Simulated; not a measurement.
# Calculated records

```xyz
11
Lattice="6.600 0.000 0.000 0.000 3.300 0.000 0.000 0.000 25.081" Properties=species:S:1:pos:R:3 subject="Simulated STM of Nb(100)-(2x1)-P, hollow site" method="plane-wave DFT, PBE-D3(BJ), built-in PAW; Tersoff-Hamann images (and 1 further level or step)" program="unnamed code" settings_of_one_run="cutoff 420 eV, 10×18×1 k-mesh, Fermi-Dirac occupations, smearing width 0.05 eV, surface Nb(100)-(2x1)-P, hollow site, biases (-0.3, -1, -2, 0.3, 1, 2) V, heights (3, 4.5) Å" cost="4 runs, 17 min in all on 4 threads of Arm Neoverse N1, shared host (the runs of this entry)" notes="The program’s warnings: xc potential rough in thin density. The in-plane cell was held at the value typed in, not relaxed. Spin-orbit coupling is left out." work_function="4.45 eV" filled_states_sample_bias_minus_0p3_v_setpoint_the_mean_density_at_3_a="corrugation 0.51 Å, highest over P" filled_states_sample_bias_minus_0p3_v_setpoint_the_mean_density_at_4p5_a="corrugation 0.20 Å, highest over P" filled_states_sample_bias_minus_1_v_setpoint_the_mean_density_at_3_a="corrugation 0.34 Å, highest over P" filled_states_sample_bias_minus_1_v_setpoint_the_mean_density_at_4p5_a="corrugation 0.14 Å, highest 1.6 Å off the nearest upper atom (P)" filled_states_sample_bias_minus_2_v_setpoint_the_mean_density_at_3_a="corrugation 0.31 Å, highest over P" filled_states_sample_bias_minus_2_v_setpoint_the_mean_density_at_4p5_a="corrugation 0.11 Å, highest over P" empty_states_sample_bias_plus_0p3_v_setpoint_the_mean_density_at_3_a="corrugation 0.44 Å, highest over P" empty_states_sample_bias_plus_0p3_v_setpoint_the_mean_density_at_4p5_a="corrugation 0.29 Å, highest over P" empty_states_sample_bias_plus_1_v_setpoint_the_mean_density_at_3_a="corrugation 0.26 Å, highest over P" empty_states_sample_bias_plus_1_v_setpoint_the_mean_density_at_4p5_a="corrugation 0.11 Å, highest 1.6 Å off the nearest upper atom (Nb)" empty_states_sample_bias_plus_2_v_setpoint_the_mean_density_at_3_a="corrugation 0.23 Å, highest over Nb" empty_states_sample_bias_plus_2_v_setpoint_the_mean_density_at_4p5_a="corrugation 0.082 Å, highest over Nb"
Nb    0.000    0.000    8.500
Nb    3.300    0.000    8.500
Nb    1.650    1.650   10.150
Nb    4.950    1.650   10.150
Nb   -0.008    0.000   11.772
Nb    3.308    0.000   11.772
Nb    1.650    1.650   13.364
Nb    4.950    1.650   13.455
Nb   -0.001    0.000   15.021
Nb    3.301    0.000   15.021
P     1.650    1.650   15.987
```

[Logs are printed without paths, hosts, clocks, repeated set-up lines and the standing remarks that a program may print on its own settings, such as how far it seeks lower states.]

[Hosts, paths, dates, database ids (printed as entryN), source tags and the programs' standing remarks are cut or masked in the printed files.]
